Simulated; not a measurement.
# A low-energy model for MoBr2 (1T sheet): bands, U and J

Wanted: the parameters of a Hubbard-Kanamori model for MoBr2 (1T sheet).

Calculated with an electronic-structure code; non-magnetic PBEsol, then constrained RPA, plane waves, PAW.

Report form: the programs' logs are mostly left out.

**1. The structure**

The cell holds 3 atoms: 1 Mo and 2 Br. Cell: a = 3.298 Å, b = 3.298 Å, c = 30.253 Å, α = 90.0°, β = 90.0°, γ = 120.0°. Vacuum lies along c.

The structure was relaxed with PBEsol. The structure was generated from a model, not taken from a measurement. The runs that relaxed it are not among those shown. The program's search for lower electronic states was switched off, so nothing shows that the state found is the lowest. The default PAW set here is soft_2. Its files were made with PBE. The Coulomb interaction is cut off across the vacuum.

**2. PBEsol bands and orbital weights**

This step: DFT, PBEsol, plane waves, PAW.

input.yaml

```yaml
crystal:
  lattice:
    - [0.0, 2.33236136, 2.33236136]
    - [2.33236136, -2.33236136, 0.0]
    - [17.46662, 17.46662, -17.46662]
  atoms:
    - { symbol: Mo, position: [0.0, 0.0, 0.3177617107] }
    - { symbol: Br, position: [0.3333333333, 0.6666666667, 0.3760534074] }
    - { symbol: Br, position: [0.6666666667, 0.3333333333, 0.259470014] }
  periodic: [true, true, false]
kpoints:
  mp_grid: { grid: [12, 12, 1] }
  band_path:
    path:
      - [0.0, 0.0, 0.0]
      - [0.5, 0.0, 0.0]
      - [0.33333333, 0.33333333, 0.0]
      - [0.0, 0.0, 0.0]
    npoints: 10
hamiltonian:
  xc: pbesol
scf:
  occupations: { method: gaussian, width: 0.08 }
  n_extra_bands: 19
  max_iter: 150
  lower_state_search: "off"
output:
  eigenvalues: true
  forces: true
  stress: true
  fatbands: true
  write_density: true
  write_potential: true
  elf: true
  volumetric_format: npy
```

Command:

```sh
> dft run input.yaml --threads 4 --pin off --max-ram 14745MiB --backend cpu --events-out ev --progress --plain --runs-dir out
```

Elapsed: 7.6 s, on 4 threads of Arm Neoverse V1, shared host; peak memory 0.67 GiB; 29 s of CPU time.

The electronic bands at the labelled points (eV, zero at the Fermi level):

```tsv
point	band 11	band 12	band 13	band 14	band 15	band 16	band 17	band 18
Γ	-2.51	-2.51	-2.11	-1.01	-1.01	1.12	1.12	2.57
halfway	-4.50	-3.43	-2.16	-0.59	0.01	0.88	1.26	4.01
M	-4.98	-3.72	-2.80	0.83	0.98	1.45	2.29	3.38
halfway	-5.24	-4.98	-1.75	0.41	0.72	1.12	2.18	4.64
K	-5.55	-5.55	-0.50	-0.50	0.37	1.62	1.62	4.83
halfway	-4.59	-4.18	-1.45	-1.15	0.41	0.84	1.42	4.38
Γ	-2.51	-2.51	-2.11	-1.01	-1.01	1.12	1.12	2.57
```

Of the projections kept (Mo 4d, Br 4p), the largest for each band there; the rest of the weight can lie on other orbitals:

```tsv
point	band 11	band 12	band 13	band 14	band 15	band 16	band 17	band 18
Γ	Br 4p 0.99	Br 4p 0.99	Mo 4d 0.77	Mo 4d 0.97	Mo 4d 0.97	Mo 4d 0.56	Mo 4d 0.56	Br 4p 0.07
M	Br 4p 0.97	Br 4p 0.98	Mo 4d 0.88	Mo 4d 0.77	Mo 4d 0.99	Mo 4d 0.64	Mo 4d 0.58	Br 4p 0.01
K	Br 4p 0.75	Br 4p 0.75	Mo 4d 0.79	Mo 4d 0.79	Mo 4d 0.86	Mo 4d 0.63	Mo 4d 0.63	Br 4p 0.08
Γ	Br 4p 0.99	Br 4p 0.99	Mo 4d 0.77	Mo 4d 0.97	Mo 4d 0.97	Mo 4d 0.56	Mo 4d 0.56	Br 4p 0.07
```

Valence density in the ca plane at fractional y = 0.333, with atoms of Br within 0.2 Å of it. It is the smooth field of the valence electrons, not physical close to the nuclei.

Ten even steps from '0' (0.0 e/Å³) to '9' (1.1 e/Å³), each cell a mean:
```
00000000000000000257863222112211000000000000
00000000000000001498895211111000000000000000
00000000000000001594386211000000000000000000
00000000000000001596696211100000000000000000
00000000000000001379984221111110000000000000
00000000000000000134542233223321000000000000
00000000000000000011112355334542100000000000
00000000000000000001112475335652100000000000
00000000000000000012322344333432000000000000
```
Columns run along c (16.0 Å, from fractional 0.02 to 0.55 of the cell), rows up along a (3.3 Å). Atoms in or near the plane, at fractional coordinates: Br at (0.26, 0.67).

Electrostatic potential energy in the ca plane at fractional y = 0.333, with atoms of Br within 0.2 Å of it. With pseudopotentials it is smooth inside the atoms' cores, unlike the true potential.

Values in eV, 5 rows by 16 columns, each cell a mean:
```
  0   0   0   0   0  -1 -14 -32  -8  -4  -3  -2   0   0   0   0
  0   0   0   0   0  -1 -27 -45 -11  -2  -1  -1   0   0   0   0
  0   0   0   0   0  -1 -15 -33  -8  -4  -3  -2   0   0   0   0
  0   0   0   0   0   0  -2  -5 -10 -12  -9  -5   0   0   0   0
  0   0   0   0   0   0  -2  -4 -11 -13  -9  -5   0   0   0   0
```
Columns run along c (16.0 Å, from fractional 0.02 to 0.55 of the cell; values clipped at the 3rd and 97th percentile), rows up along a (3.3 Å). Atoms in or near the plane, at fractional coordinates: Br at (0.26, 0.67).

**3. Constrained RPA: Mo t2g, bands v2 to c1, 6×6×1 mesh, medium accuracy**

Constrained RPA screens the interaction with every transition except those inside the target bands, which a later many-body model would treat itself.

This step: constrained RPA on PBEsol, plane waves, PAW.

input.yaml, the sections that differ from step 2:

```yaml
kpoints:
  mp_grid: { grid: [12, 12, 1] }
output:
  crpa:
    kmesh: [6, 6, 1]
    target_bands: [v2, c1]
    projections: [{ species: Mo, l: d, shell: 4, orbitals: [dxz, dyz, dxy] }]
  local_orbitals:
    kmesh: [12, 12, 1]
    orbitals: [{ species: Mo, l: d, shell: 4, orbitals: [dxz, dyz, dxy] }]
    window: { bands: [v2, c1] }
    seedname: lo
# crystal, hamiltonian, scf: as in step 2
```

Wall time 70 s (4 threads); peak memory 1.7 GiB; 4.4 min of CPU time.

Numbers from this step:

* U: 2.370 eV
* U prime (inter-orbital): 1.869 eV
* J: 0.2285 eV
* bare V: 9.927 eV
* bare J: 0.3474 eV
* stated bound on U: 0.004583 eV
* U over bare V: 0.2387
* electrons in the window: 4.000
* head of the constrained inverse dielectric matrix: 0.5595
* least eigenvalue of the projection's overlap: 0.4437
* target functions: 3
* bands in the sums: 30
* r.m.s. miss of the model bands: 0.005009 eV
* width of the target bands: 3.781 eV
* weight of the projected orbitals in the window: 0.8227

On the Mo t2g shell, screening brings the on-site interaction from 9.9 eV down to U = 2.37 eV.

Kanamori averages over each shell's functions. Crpa shells, by row:

```tsv
site	element	shell	orbitals	U (eV)	U' (eV)	J (eV)	bare V (eV)	bare V' (eV)	bare J (eV)	bound on U (eV)
1	Mo	4D	3	2.37	1.869	0.2285	9.927	9.179	0.3474	0.004583
```

Density-density elements U_iijj, eV. U matrix, by row:

```tsv
orbital	Mo1 dxz	Mo1 dyz	Mo1 dxy
Mo1 dxz	2.37	1.869	1.869
Mo1 dyz	1.869	2.37	1.869
Mo1 dxy	1.869	1.869	2.37
```

Exchange elements U_ijji, eV. J matrix, by row:

```tsv
orbital	Mo1 dxz	Mo1 dyz	Mo1 dxy
Mo1 dxz	-	0.229	0.229
Mo1 dyz	0.229	-	0.229
Mo1 dxy	0.229	0.229	-
```

Projected local orbitals of the target window. Electronic bands along the path, in eV, zero at the Fermi level; # counts the bands kept:

```tsv
point	#1	#2	#3
Γ	-2.11	-1.01	-1.01
halfway	-2.16	-0.59	0.01
M	-2.80	0.83	0.98
halfway	-1.75	0.41	0.72
K	-0.50	-0.50	0.37
halfway	-1.45	-1.15	0.41
Γ	-2.11	-1.01	-1.01
```

The same for Kohn-Sham, solved directly:

```tsv
point	#1	#2	#3
Γ	-2.11	-1.01	-1.01
M	-2.80	0.83	0.98
K	-0.50	-0.50	0.37
Γ	-2.11	-1.01	-1.01
```

Onsite levels, by row:

```tsv
orbital	level less Fermi level (eV)
Mo1 dxz	-0.5917
Mo1 dyz	-0.5917
Mo1 dxy	-0.5917
```

Largest distinct elements between sites. Hoppings, by row:

```tsv
from	to	cell	distance (Å)	t (eV)
Mo1 dxy	Mo1 dxy	0 -1 0	3.298	-0.6991
Mo1 dxz	Mo1 dxz	0 -1 0	3.298	0.1589
Mo1 dyz	Mo1 dxy	1 1 0	3.298	0.0952
Mo1 dxy	Mo1 dxz	0 -1 0	3.298	0.0564
Mo1 dxz	Mo1 dxz	3 3 0	9.895	-0.0293
Mo1 dxy	Mo1 dxz	1 -1 0	5.713	-0.026
Mo1 dyz	Mo1 dxy	-2 -2 0	6.597	0.0158
Mo1 dxz	Mo1 dxz	4 4 0	13.19	-0.0156
Mo1 dyz	Mo1 dyz	-3 -2 0	8.727	-0.0125
Mo1 dyz	Mo1 dyz	0 2 0	6.597	0.0117
Mo1 dxy	Mo1 dxz	-2 -3 0	8.727	0.0111
Mo1 dxy	Mo1 dxy	4 2 0	11.43	-0.0108
```

**4. Constrained RPA: Mo d, bands v2 to c3, 6×6×1 mesh, medium accuracy**

input.yaml, the sections that differ from step 3:

```yaml
output:
  crpa:
    kmesh: [6, 6, 1]
    target_bands: [v2, c3]
    projections: [{ species: Mo, l: d, shell: 4 }]
  local_orbitals:
    kmesh: [12, 12, 1]
    orbitals: [{ species: Mo, l: d, shell: 4 }]
    window: { bands: [v2, c3] }
    seedname: lo
# crystal, kpoints, hamiltonian, scf: as in step 3
```

It took 1.9 min on 4 threads; peak memory 1.8 GiB; 7.3 min of CPU time.

Numbers from this step:

```yaml
u: 3.419 eV
u_prime_inter_orbital: 2.866 eV
j: 0.2555 eV
bare_v: 10.65 eV
bare_j: 0.3526 eV
stated_bound_on_u: 0.008090 eV
u_over_bare_v: 0.3211
electrons_in_the_window: 4.000
head_of_the_constrained_inverse_dielectric_matrix: 0.6557
least_eigenvalue_of_the_projection_s_overlap: 0.5411
target_functions: 5
bands_in_the_sums: 34
r_m_s_miss_of_the_model_bands: 0.003771 eV
width_of_the_target_bands: 5.089 eV
weight_of_the_projected_orbitals_in_the_window: 0.7446
```

On the Mo d shell, screening brings the on-site interaction from 10.6 eV down to U = 3.42 eV.

Kanamori averages over each shell's functions. Crpa shells, by row:

```tsv
site	element	shell	orbitals	U (eV)	U' (eV)	J (eV)	bare V (eV)	bare V' (eV)	bare J (eV)	bound on U (eV)
1	Mo	4D	5	3.419	2.866	0.2555	10.65	9.857	0.3526	0.00809
```

Density-density elements U_iijj, eV. U matrix, by row:

```tsv
orbital	Mo1 dz2	Mo1 dxz	Mo1 dyz	Mo1 dx2-y2	Mo1 dxy
Mo1 dz2	3.229	2.933	2.933	2.648	2.741
Mo1 dxz	2.933	3.546	2.933	2.805	2.933
Mo1 dyz	2.933	2.933	3.546	2.805	2.933
Mo1 dx2-y2	2.648	2.805	2.805	3.229	2.997
Mo1 dxy	2.741	2.933	2.933	2.997	3.546
```

Exchange elements U_ijji, eV. J matrix, by row:

```tsv
orbital	Mo1 dz2	Mo1 dxz	Mo1 dyz	Mo1 dx2-y2	Mo1 dxy
Mo1 dz2	-	0.205	0.205	0.29	0.284
Mo1 dxz	0.205	-	0.292	0.258	0.292
Mo1 dyz	0.205	0.292	-	0.258	0.292
Mo1 dx2-y2	0.29	0.258	0.258	-	0.178
Mo1 dxy	0.284	0.292	0.292	0.178	-
```

Projected local orbitals of the target window. Electronic bands along the path, in eV, zero at the Fermi level; # counts the bands kept:

```tsv
point	#1	#2	#3	#4	#5
Γ	-2.11	-1.01	-1.01	1.12	1.12
halfway	-2.16	-0.59	0.01	0.88	1.26
M	-2.80	0.83	0.98	1.45	2.29
halfway	-1.75	0.41	0.72	1.12	2.18
K	-0.50	-0.50	0.37	1.62	1.62
halfway	-1.45	-1.15	0.41	0.84	1.42
Γ	-2.11	-1.01	-1.01	1.12	1.12
```

The same for Kohn-Sham, solved directly:

```tsv
point	#1	#2	#3	#4	#5
Γ	-2.11	-1.01	-1.01	1.12	1.12
M	-2.80	0.83	0.98	1.45	2.29
K	-0.50	-0.50	0.37	1.62	1.62
Γ	-2.11	-1.01	-1.01	1.12	1.12
```

Onsite levels, by row:

```tsv
orbital	level less Fermi level (eV)
Mo1 dz2	1.318
Mo1 dxz	-0.5464
Mo1 dyz	-0.5464
Mo1 dx2-y2	1.318
Mo1 dxy	-0.5464
```

Largest distinct elements between sites. Hoppings, by row:

```tsv
from	to	cell	distance (Å)	t (eV)
Mo1 dyz	Mo1 dyz	1 0 0	3.298	-0.71
Mo1 dx2-y2	Mo1 dx2-y2	0 -1 0	3.298	-0.2125
Mo1 dz2	Mo1 dz2	1 0 0	3.298	-0.1595
Mo1 dx2-y2	Mo1 dx2-y2	0 2 0	6.597	0.141
Mo1 dxy	Mo1 dz2	2 1 0	5.713	0.0988
Mo1 dz2	Mo1 dz2	-2 -2 0	6.597	0.0954
Mo1 dx2-y2	Mo1 dz2	1 1 0	3.298	0.0919
Mo1 dxz	Mo1 dxy	-1 0 0	3.298	0.0907
Mo1 dx2-y2	Mo1 dyz	-1 -2 0	5.713	-0.0856
Mo1 dx2-y2	Mo1 dz2	-2 -2 0	6.597	-0.0789
Mo1 dz2	Mo1 dxy	0 -2 0	6.597	0.0696
Mo1 dyz	Mo1 dxy	1 0 0	3.298	0.0623
```

**5. Constrained RPA: Mo t2g + anion p, bands v8 to c1, 6×6×1 mesh, medium accuracy**

input.yaml, the sections that differ from step 4:

```yaml
output:
  crpa:
    kmesh: [6, 6, 1]
    target_bands: [v8, c1]
    projections:
      - { species: Mo, l: d, shell: 4, orbitals: [dxz, dyz, dxy] }
      - { species: Br, l: p, shell: 4 }
  local_orbitals:
    kmesh: [12, 12, 1]
    orbitals:
      - { species: Mo, l: d, shell: 4, orbitals: [dxz, dyz, dxy] }
      - { species: Br, l: p, shell: 4 }
    window: { bands: [v8, c1] }
    seedname: lo
# crystal, kpoints, hamiltonian, scf: as in step 4
```

Wall time 4.1 min (4 threads); peak memory 1.9 GiB; 16 min of CPU time.

Numbers from this step:

```
U                                                 : 2.802 eV
U prime (inter-orbital)                           : 2.175 eV
J                                                 : 0.2895 eV
bare V                                            : 11.59 eV
bare J                                            : 0.4376 eV
stated bound on U                                 : 0.004398 eV
U over bare V                                     : 0.2418
electrons in the window                           : 16.00
head of the constrained inverse dielectric matrix : 0.5744
least eigenvalue of the projection's overlap      : 0.4528
target functions                                  : 9
bands in the sums                                 : 30
r.m.s. miss of the model bands                    : 0.007804 eV
width of the target bands                         : 9.061 eV
weight of the projected orbitals in the window    : 0.9600
```

On the Mo t2g shell, screening brings the on-site interaction from 11.6 eV down to U = 2.80 eV.

Kanamori averages over each shell's functions. Crpa shells, by row:

```tsv
site	element	shell	orbitals	U (eV)	U' (eV)	J (eV)	bare V (eV)	bare V' (eV)	bare J (eV)	bound on U (eV)
1	Mo	4D	3	2.802	2.175	0.2895	11.59	10.67	0.4376	0.004398
2	Br	4P	3	4.029	3.126	0.3765	11.7	10.24	0.5956	0.007677
3	Br	4P	3	4.029	3.126	0.3765	11.7	10.24	0.5956	0.007677
```

Projected local orbitals of the target window. Electronic bands along the path, in eV, zero at the Fermi level; # counts the bands kept:

```tsv
point	#5	#6	#7	#8	#9
Γ	-2.51	-2.51	-2.11	-1.01	-1.01
halfway	-4.50	-3.43	-2.16	-0.59	0.01
M	-4.98	-3.72	-2.80	0.83	0.98
halfway	-5.24	-4.98	-1.75	0.41	0.72
K	-5.55	-5.55	-0.50	-0.50	0.37
halfway	-4.59	-4.18	-1.45	-1.15	0.41
Γ	-2.51	-2.51	-2.11	-1.01	-1.01
```

The same for Kohn-Sham, solved directly:

```tsv
point	#5	#6	#7	#8	#9
Γ	-2.51	-2.51	-2.11	-1.01	-1.01
M	-4.98	-3.72	-2.80	0.83	0.98
K	-5.55	-5.55	-0.50	-0.50	0.37
Γ	-2.51	-2.51	-2.11	-1.01	-1.01
```

**6. Constrained RPA: Mo d + anion p, bands v8 to c3, 6×6×1 mesh, medium accuracy**

input.yaml, the sections that differ from step 5:

```yaml
output:
  crpa:
    kmesh: [6, 6, 1]
    target_bands: [v8, c3]
    projections: [{ species: Mo, l: d, shell: 4 }, { species: Br, l: p, shell: 4 }]
  local_orbitals:
    kmesh: [12, 12, 1]
    orbitals: [{ species: Mo, l: d, shell: 4 }, { species: Br, l: p, shell: 4 }]
    window: { bands: [v8, c3] }
    seedname: lo
# crystal, kpoints, hamiltonian, scf: as in step 5
```

Run time: 5.6 min. Hardware: 4 threads; peak memory 2 GiB.

This step gave:

- U: 5.787 eV
- U prime (inter-orbital): 5.023 eV
- J: 0.3680 eV
- bare V: 13.28 eV
- bare J: 0.4899 eV
- stated bound on U: 0.01826 eV
- U over bare V: 0.4360
- electrons in the window: 16.00
- head of the constrained inverse dielectric matrix: 0.7724
- least eigenvalue of the projection's overlap: 0.7194
- target functions: 11
- bands in the sums: 34
- r.m.s. miss of the model bands: 7.46e-4 eV
- width of the target bands: 10.37 eV
- weight of the projected orbitals in the window: 0.9532

On the Mo d shell, screening brings the on-site interaction from 13.3 eV down to U = 5.79 eV.

Kanamori averages over each shell's functions. Crpa shells, by row:

```tsv
site	element	shell	orbitals	U (eV)	U' (eV)	J (eV)	bare V (eV)	bare V' (eV)	bare J (eV)	bound on U (eV)
1	Mo	4D	5	5.787	5.023	0.368	13.28	12.26	0.4899	0.01826
2	Br	4P	3	6.172	5.23	0.4586	12.32	10.91	0.6863	0.01638
3	Br	4P	3	6.172	5.23	0.4586	12.32	10.91	0.6863	0.01638
```

Density-density elements U_iijj, eV. U matrix, by row:

```tsv
orbital	Mo1 dz2	Mo1 dxz	Mo1 dyz	Mo1 dx2-y2	Mo1 dxy	Br2 pz	Br2 px	Br2 py	Br3 pz	Br3 px	Br3 py
Mo1 dz2	6.057	5.189	5.189	5.105	4.919	2.599	2.8	2.589	3.067	2.773	2.773
Mo1 dxz	5.189	5.607	4.842	5.009	4.842	2.707	2.923	2.666	2.923	2.707	2.666
Mo1 dyz	5.189	4.842	5.607	5.009	4.842	2.521	2.69	2.521	2.923	2.666	2.707
Mo1 dx2-y2	5.105	5.009	5.009	6.057	5.279	2.708	2.978	2.718	2.711	2.534	2.534
Mo1 dxy	4.919	4.842	4.842	5.279	5.607	2.666	2.923	2.707	2.69	2.521	2.521
Br2 pz	2.599	2.707	2.521	2.708	2.666	6.172	5.23	5.23	2.133	2.144	2.092
Br2 px	2.8	2.923	2.69	2.978	2.923	5.23	6.172	5.23	2.144	2.133	2.092
Br2 py	2.589	2.666	2.521	2.718	2.707	5.23	5.23	6.172	2.092	2.092	2.057
Br3 pz	3.067	2.923	2.923	2.711	2.69	2.133	2.144	2.092	6.172	5.23	5.23
Br3 px	2.773	2.707	2.666	2.534	2.521	2.144	2.133	2.092	5.23	6.172	5.23
Br3 py	2.773	2.666	2.707	2.534	2.521	2.092	2.092	2.057	5.23	5.23	6.172
```

Exchange elements U_ijji, eV. J matrix, by row:

```tsv
orbital	Mo1 dz2	Mo1 dxz	Mo1 dyz	Mo1 dx2-y2	Mo1 dxy	Br2 pz	Br2 px	Br2 py	Br3 pz	Br3 px	Br3 py
Mo1 dz2	-	0.308	0.308	0.476	0.434	0.011	0.039	0.011	0.111	0.036	0.036
Mo1 dxz	0.308	-	0.368	0.392	0.368	0.035	0.065	0.008	0.065	0.035	0.008
Mo1 dyz	0.308	0.368	-	0.392	0.368	0.004	0.017	0.004	0.065	0.008	0.035
Mo1 dx2-y2	0.476	0.392	0.392	-	0.266	0.027	0.087	0.028	0.015	0.003	0.003
Mo1 dxy	0.434	0.368	0.368	0.266	-	0.008	0.065	0.035	0.017	0.004	0.004
Br2 pz	0.011	0.035	0.004	0.027	0.008	-	0.459	0.459	0.003	0.004	0.001
Br2 px	0.039	0.065	0.017	0.087	0.065	0.459	-	0.459	0.004	0.003	0.001
Br2 py	0.011	0.008	0.004	0.028	0.035	0.459	0.459	-	0.001	0.001	0
Br3 pz	0.111	0.065	0.065	0.015	0.017	0.003	0.004	0.001	-	0.459	0.459
Br3 px	0.036	0.035	0.008	0.003	0.004	0.004	0.003	0.001	0.459	-	0.459
Br3 py	0.036	0.008	0.035	0.003	0.004	0.001	0.001	0	0.459	0.459	-
```

Projected local orbitals of the target window. The electronic bands at the labelled points (eV, zero at the Fermi level; # counts the bands kept):

```tsv
point	#5	#6	#7	#8	#9	#10	#11
Γ	-2.51	-2.51	-2.11	-1.01	-1.01	1.12	1.12
halfway	-4.50	-3.43	-2.16	-0.59	0.01	0.88	1.26
M	-4.98	-3.72	-2.80	0.83	0.98	1.45	2.29
halfway	-5.24	-4.98	-1.75	0.41	0.72	1.12	2.18
K	-5.55	-5.55	-0.50	-0.50	0.37	1.62	1.62
halfway	-4.59	-4.18	-1.45	-1.15	0.41	0.84	1.42
Γ	-2.51	-2.51	-2.11	-1.01	-1.01	1.12	1.12
```

The same for Kohn-Sham, solved directly:

```tsv
point	#5	#6	#7	#8	#9	#10	#11
Γ	-2.51	-2.51	-2.11	-1.01	-1.01	1.12	1.12
M	-4.98	-3.72	-2.80	0.83	0.98	1.45	2.29
K	-5.55	-5.55	-0.50	-0.50	0.37	1.62	1.62
Γ	-2.51	-2.51	-2.11	-1.01	-1.01	1.12	1.12
```

**7. The windows together**

Times are wall times on 4 threads of Arm Neoverse V1, shared host, good to a factor of about two.

```tsv
target	bands	functions	width (eV)	bare V (eV)	U (eV)	U′ (eV)	J (eV)	U/V	time
Mo t2g	v2–c1	3	3.78	9.93	2.37	1.87	0.23	0.24	70 s
Mo d	v2–c3	5	5.09	10.65	3.42	2.87	0.26	0.32	1.9 min
Mo t2g + anion p	v8–c1	9	9.06	11.59	2.80	2.17	0.29	0.24	4.1 min
Mo d + anion p	v8–c3	11	10.37	13.28	5.79	5.02	0.37	0.44	5.6 min
```

**8. Summary of results**

```yaml
mo_t2g: U 2.37 eV, U′ 1.87 eV, J 0.23 eV, bare V 9.9 eV
mo_d: U 3.42 eV, U′ 2.87 eV, J 0.26 eV, bare V 10.6 eV
mo_t2g_anion_p: U 2.80 eV, U′ 2.17 eV, J 0.29 eV, bare V 11.6 eV
mo_d_anion_p: U 5.79 eV, U′ 5.02 eV, J 0.37 eV, bare V 13.3 eV
method: constrained RPA on non-magnetic PBEsol, 6×6×1 mesh, static; search for lower states off
```

**Reading.** For Mo t2g, screening cuts the on-site interaction from 9.93 eV to 2.37 eV. U − 2J differs from U′ by +0.04 eV, so the Kanamori relation holds well. U is 0.63 times the width of the target bands. With the window Mo d U becomes 3.42 eV and the bare V 10.65 eV, so U/V goes from 0.24 to 0.32. With the window Mo t2g + anion p U becomes 2.80 eV and the bare V 11.59 eV, so U/V goes from 0.24 to 0.24; the change follows the shape of the functions more than the screening. The parent state is non-magnetic and the interaction static (zero frequency); U depends on the window and the orbitals, so it belongs to this model alone. The bands cross the Fermi level under this constraint, which need not be the crystal's state: magnetic order, correlation or a lattice distortion may open a gap. A window that holds the anion p bands defines a model with explicit ligands; its U belongs to that model and is not the U of DFT+U.

[Paths, hosts, dates, memory and timing lines, banners, echoed tables and standing remarks are left out of the program output.]

[Logs are printed without paths, hosts, clocks, repeated set-up lines and the standing remarks that a program may print on its own settings, such as how far it seeks lower states.]

[Runs of the session that timed out or met a known fault of the program may be left out.]

[Hosts, paths, dates, database ids (printed as entryN), source tags and the programs' standing remarks are cut or masked in the printed files.]
